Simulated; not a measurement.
# Quasiparticle gap of Ti2CO2/Ti2CO2 (MXene multilayer), part 3 of 3

Wanted: the gap of Ti2CO2/Ti2CO2 (MXene multilayer) with a many-body correction, and the time that it takes.

PBE, then G0W0 on it, plane waves, PAW. Known limits of the many-body steps: finite bands, screening cutoff and k mesh; no spin-orbit coupling in G0W0; screening cutoff under 40 eV in some runs.

So far. Step 3 (Bands along the symmetry lines): Over mesh and path the gap is 0.188 eV, from k = Γ to k = (0.500, 0.000, 0.000). The least direct gap found is 0.641 eV, at k = Γ. The program's warnings for this run: xc potential rough in thin density. Step 4 (G0W0 on the 9×9×1 mesh): Over 10 of 12 irreducible mesh points the G0W0 gap is 0.999 eV, from k = Γ to k = (0.000, 0.444, 0.000). The PBE gap of this run on the mesh is 0.207 eV.

In doubt: masses and optical values from hybrid runs of this build are listed as unsure (in some of the runs), which bears on the screening that GW takes from such a start.

## 5. Spin-orbit coupling in PBE

This run has two-component orbitals with spin-orbit coupling.

This step: DFT, PBE with spin-orbit coupling, plane waves, PAW; PAW set soft_1.

input.yaml reads:

```yaml
crystal:
  lattice:
    - [3.0123399061, 0.0, 0.0]
    - [-1.506169953, 2.6087628835, 0.0]
    - [0.0, 0.0, 45.7]
  atoms:
    - { symbol: C, position: [0.0, 0.0, 0.4251044445] }
    - { symbol: Ti, position: [0.3333333333, 0.6666666667, 0.4535659011] }
    - { symbol: Ti, position: [0.6666666667, 0.3333333333, 0.3966586647] }
    - { symbol: O, position: [0.6666666667, 0.3333333333, 0.4733208238] }
    - { symbol: O, position: [0.3333333333, 0.6666666667, 0.3766776185] }
    - { symbol: C, position: [0.0, 0.0, 0.5748955555] }
    - { symbol: Ti, position: [0.3333333333, 0.6666666667, 0.6033413353] }
    - { symbol: Ti, position: [0.6666666667, 0.3333333333, 0.5464340989] }
    - { symbol: O, position: [0.6666666667, 0.3333333333, 0.6233223815] }
    - { symbol: O, position: [0.3333333333, 0.6666666667, 0.5266791762] }
  periodic: [true, true, false]
kpoints:
  mp_grid: { grid: [9, 9, 1] }
  band_path:
    path: [[0.0, 0.0, 0.0], [0.5, 0.0, 0.0], [0.3333333333, 0.3333333333, 0.0]]
    npoints: 1
hamiltonian:
  xc: pbe
  pseudopotentials: { kind: paw_fr, paw: { folder: soft_1 } }
scf:
  occupations: { method: fermi_dirac, width: 0.02 }
  n_extra_bands: 14
magnetization:
  noncollinear: true
  spin_orbit: true
output:
  eigenvalues: true
  forces: true
  stress: true
  write_density: true
  write_potential: true
  elf: true
  volumetric_format: npy
```

Started as:

```bash
$ dft run input.yaml --threads 3 --pin off --max-ram 92160MiB --backend cuda --events-out ev --progress --plain --runs-dir out --devices 1 --max-vram 13GiB
```

Numbers of over 12 decimals in the logs are rounded to 6 here.

Output:

```text
[...]
GPUs: using 1 of 1 available (devices: 1).
[...]
non-collinear run that drives no moment, with spin-orbit: no starting moment large enough to seed its density (crystal.atoms[].spin), no starting occupations that ask for one, no magnetisation constraint and no magnetic field, so the semilocal B_xc is pinned to zero
[...]
GPU FFT provider: cuFFT
GPU libraries: cuBLAS 13.8.2, cuFFT 12.4.0, cuSOLVER 12.3.4
Crystal: 10 atoms, lattice volume = 359.133 Å³
Basis set: ecut = 420 eV, 6801 PW (Γ), exchange–correlation on 48×48×640 points (8 copies of the dense FFT grid, shifted against one another)
Bands: 94, of which v1, the nominal top of the filled ones, is band 80 counted from 1 (79 counted from 0)
Symmetry: 12 space group operations + 12 with time reversal
[...]
k-points: 12 of 81
Projection manifold: j_resolved (fully-relativistic pseudo-atomic orbitals)
[...]
GPU buffer pool allocated for 184320 grid points (all kernels)
[...]
SCF iter   1: F=—  HF=-12795.395079 eV  |F-HF|=—  |Δ(HF+E_count)|=         —  Δρ=1.20e-1  dr2=6.16e1  dr2_m=0.00e0 (ungated)  ethr=3.10e-3  |M|=0.00e0 ∫|m|=0.00e0 μB  |m|>n=0.0e0 m-floor=0.0e0 τ_xc=0.0e0  β_m=0.30  ⟨swp⟩=9.2  Hψ=3649  notcnv=0  defer=10
[...]
spin=Noncollinear: Resta preconditioning applied to the charge; magnetization (m_x, m_y, m_z) channels mix plain (no charge-response kernel on spin).
[...]
site 7: m = (+0.0000, +0.0000, +0.0000) μB, |m| = 0.0000 μB  (R = 0.81 Å)
  site 8: m = (+0.0000, +0.0000, +0.0000) μB, |m| = 0.0000 μB  (R = 0.81 Å)
  site 9: m = (+0.0000, +0.0000, +0.0000) μB, |m| = 0.0000 μB  (R = 0.81 Å)
Free energy (F): -12781.072771 eV
[...]
Internal energy: -12781.072625 eV  (E = F + TS)
E sigma→0 (E₀):  -12781.072698 eV
Entropy (-TS):   -0.000146 eV (-0.015 meV/atom)
Fermi energy:    -5.732612 eV
[...]
--- Forces (eV/Å), atoms counted from 1 ---
  atom   1  C     -0.00000000     0.00000000    -0.01435288
  atom   2  Ti     0.00000000    -0.00000000    -0.03076966
  atom   3  Ti     0.00000000     0.00000000    -0.12012630
  atom   4  O      0.00000000    -0.00000000     0.00536991
  atom   5  O      0.00000000     0.00000000    -0.05250267
  atom   6  C      0.00000000    -0.00000000     0.01435288
  atom   7  Ti     0.00000000    -0.00000000     0.12012630
  atom   8  Ti    -0.00000000     0.00000000     0.03076966
  atom   9  O      0.00000000    -0.00000000     0.05250267
  atom  10  O     -0.00000000     0.00000000    -0.00536991
  max |Σ_I F_I| component: 3.93e-17 eV/Å
--- 2D stress c σ (N/m, compression-positive) ---
        5.729543      -0.000000       0.000000
        0.000000       5.729543       0.000000
        0.000000       0.000000       0.000000
  P = ½ c Tr σ = 5.7295 N/m
--- Band table (eV; the first three rows and the last of 12) ---
  k-point 0: bands = [... 76 lower, -5.8383, -5.8383, -5.8208, -5.8208, -5.1893, -5.1893, -5.1875, -5.1875, ... 10 higher]
  k-point 1: bands = [... 76 lower, -6.5299, -6.5299, -6.5060, -6.5060, -5.0551, -5.0551, -4.9992, -4.9992, ... 10 higher]
  k-point 2: bands = [... 76 lower, -7.1007, -7.1007, -7.0498, -7.0498, -5.2661, -5.2661, -5.1523, -5.1523, ... 10 higher]
  k-point 11: bands = [... 76 lower, -8.6297, -8.6297, -8.6260, -8.6260, -4.6629, -4.6629, -4.6580, -4.6580, ... 10 higher]
[key lines of the parts left out:]
SCF converged after 14 iterations
Magnetization: |M| = 0.0000 μB,  M = (+0.0000, +0.0000, +0.0000) μB
```

Elapsed: 14 s, on 1 × NVIDIA H100 80GB HBM3 (shared by 6 runs) with 3 threads of AMD EPYC 7R13 (Zen 3), shared host; peak memory 1.4 GiB; 16 s of CPU time.

This step gave:

| Item | Value |
| --- | --- |
| gap | 0.1798 eV |
| valence top at | Γ |
| conduction bottom at | M |
| least direct gap | 0.6315 eV |
| cell height | 45.70 Å |
| thickness between outer atoms | 11.27 Å |
| ionisation potential (top face) | 5.821 eV |
| electron affinity (top face) | 5.641 eV |

Over mesh and listed points the gap is 0.180 eV, from k = Γ to k = (0.500, 0.000, 0.000). The least direct gap found is 0.632 eV, at k = Γ. PBE+SOC against PBE: 0.180 − 0.188 = −0.008 eV, with the same mesh, set of files (read in its fully relativistic form for the spin-orbit run) and cutoff, and both edges at the same k points. The spin-orbit run sees mesh and listed points alone, so its gap is an upper bound: the coupling can move an edge off these points, and the change over the zone, its sign included where it is small, is not known. The program's warnings for this run: xc potential rough in thin density.

## 6. The runs together

Each gap is the least one over the points named; times are wall times on shared hosts, not benchmarks. A G0W0 time includes the run's own self-consistent start. Runs with listed points see these and the mesh alone, so an edge that moves elsewhere is missed. Rows marked * are further runs, not shown as steps, whose inputs differ from the G0W0 step on the same start in the columns given; solver thresholds can differ too. Rows marked ? have an edge level that the program doubts.

| level | mesh | files, cutoff | bands summed, screening | points | gap (eV) | valence top | conduction bottom | least direct gap (eV) | time |
| --- | --- | --- | --- | --- | --- | --- | --- | --- | --- |
| PBE | 9×9×1 | soft_1 PAW, 420 eV | - | mesh and path | 0.188 | Γ | (0.500, 0.000, 0.000) | 0.641 | 7.4 s |
| PBE+SOC | 9×9×1 | soft_1 PAW, 420 eV | - | mesh and listed points | 0.180 | Γ | (0.500, 0.000, 0.000) | 0.632 | 14 s |
| G0W0@PBE*? | 9×9×1 | soft_1 PAW, 420 eV | 231, 38 eV | 10 of 12 irreducible mesh points | 0.950 | Γ | (0.000, 0.444, 0.000) | 1.590 | 36 s |
| G0W0@PBE? | 9×9×1 | soft_1 PAW, 420 eV | 517, 70 eV | 10 of 12 irreducible mesh points | 0.999 | Γ | (0.000, 0.444, 0.000) | 1.521 | 72 s |

## 7. Summary of results

```yaml
pbe_gap_over_mesh_and_path: 0.188 eV, from k = Γ to k = (0.500, 0.000, 0.000)
g0w0_pbe_gap_over_10_of_12_irreducible_mesh_points: 0.999 eV, from k = Γ to k = (0.000, 0.444, 0.000)
pbe_soc_gap_over_mesh_and_listed_points: 0.180 eV
gw_settings: 9×9×1 mesh, 477 empty bands, screening to 70 eV, PAW set soft_1 files
known_limits: finite bands, screening cutoff and k mesh; no spin-orbit coupling in G0W0; screening cutoff under 40 eV in some runs
```

**Reading.** Over 10 of 12 irreducible mesh points the G0W0 gap is 0.999 eV, from k = Γ to k = (0.000, 0.444, 0.000). The PBE gap of this run on the mesh is 0.207 eV. The two states that bound the G0W0 gap lie that far apart at the start, so the correction of the gap is 0.999 − 0.207 = +0.792 eV. The valence state moves by −5.476 − (−5.829) = +0.353 eV and the conduction state by −4.477 − (−5.622) = +1.145 eV, on the run's own scale; how far single levels stand from their limit in bands is not shown. Over mesh and path, PBE puts the conduction bottom at k = (0.500, 0.000, 0.000), where no G0W0 correction was computed. The G0W0 gap over the whole zone is therefore not known from this run; at its settings it can only be equal to or under the 0.999 eV found, and no correction is carried over from another point. For the start itself the gap is 0.188 eV over mesh and path and 0.207 eV on the mesh of the G0W0 run, in runs that differ in occupations. From 231 bands and 38 eV to 517 bands and 70 eV the gap moves by 0.999 − 0.950 = +0.049 eV; bands and screening cutoff rise together, so their parts are not told apart. Two runs can't test a law of convergence, so the limit is not known. G0W0 on other starts in this series, not shown as steps and not all at these settings: 1.085 eV on HSE06 (9×9×1, soft_1 PAW, 261 bands, 42 eV). PBE+SOC against PBE: 0.180 − 0.188 = −0.008 eV, with the same mesh, set of files (read in its fully relativistic form for the spin-orbit run) and cutoff, and both edges at the same k points. The spin-orbit run sees mesh and listed points alone, so its gap is an upper bound: the coupling can move an edge off these points, and the change over the zone, its sign included where it is small, is not known. What spin-orbit coupling does to the G0W0 levels was not computed, so no sum with the G0W0 gap is formed. For the G0W0 step: the program's warnings for this run: metallic iterate. The program marks 12 of the 60 corrected levels as in doubt (energies apart, Σc rises), among them the conduction bottom. For the further run with 231 bands on the 9×9×1 mesh, the program warns: metallic iterate. The G0W0 runs are scalar-relativistic. No pair of G0W0 runs that differ in the mesh alone is shown (9×9×1 is a supercell whose nearest images lie 27 Å apart), so the error from the mesh is not known here. G0W0 is shown with one set of atomic data (soft_1 PAW), so the error from the files is not known here. A screening cutoff under 40 eV is crude: G0W0@PBE with 231 bands at 38 eV.

[Paths, hosts, dates, memory and timing lines, banners, echoed tables and standing remarks are left out of the program output.]

[Logs are printed without paths, hosts, clocks, repeated set-up lines and the standing remarks that a program may print on its own settings, such as how far it seeks lower states.]

[Runs of the session that timed out or met a known fault of the program may be left out.]

[Cells called generated may have been cut or substituted from an entry of the Crystallography Open Database or the Materials Project.]

[Hosts, paths, dates, database ids (printed as entryN), source tags and the programs' standing remarks are cut or masked in the printed files.]
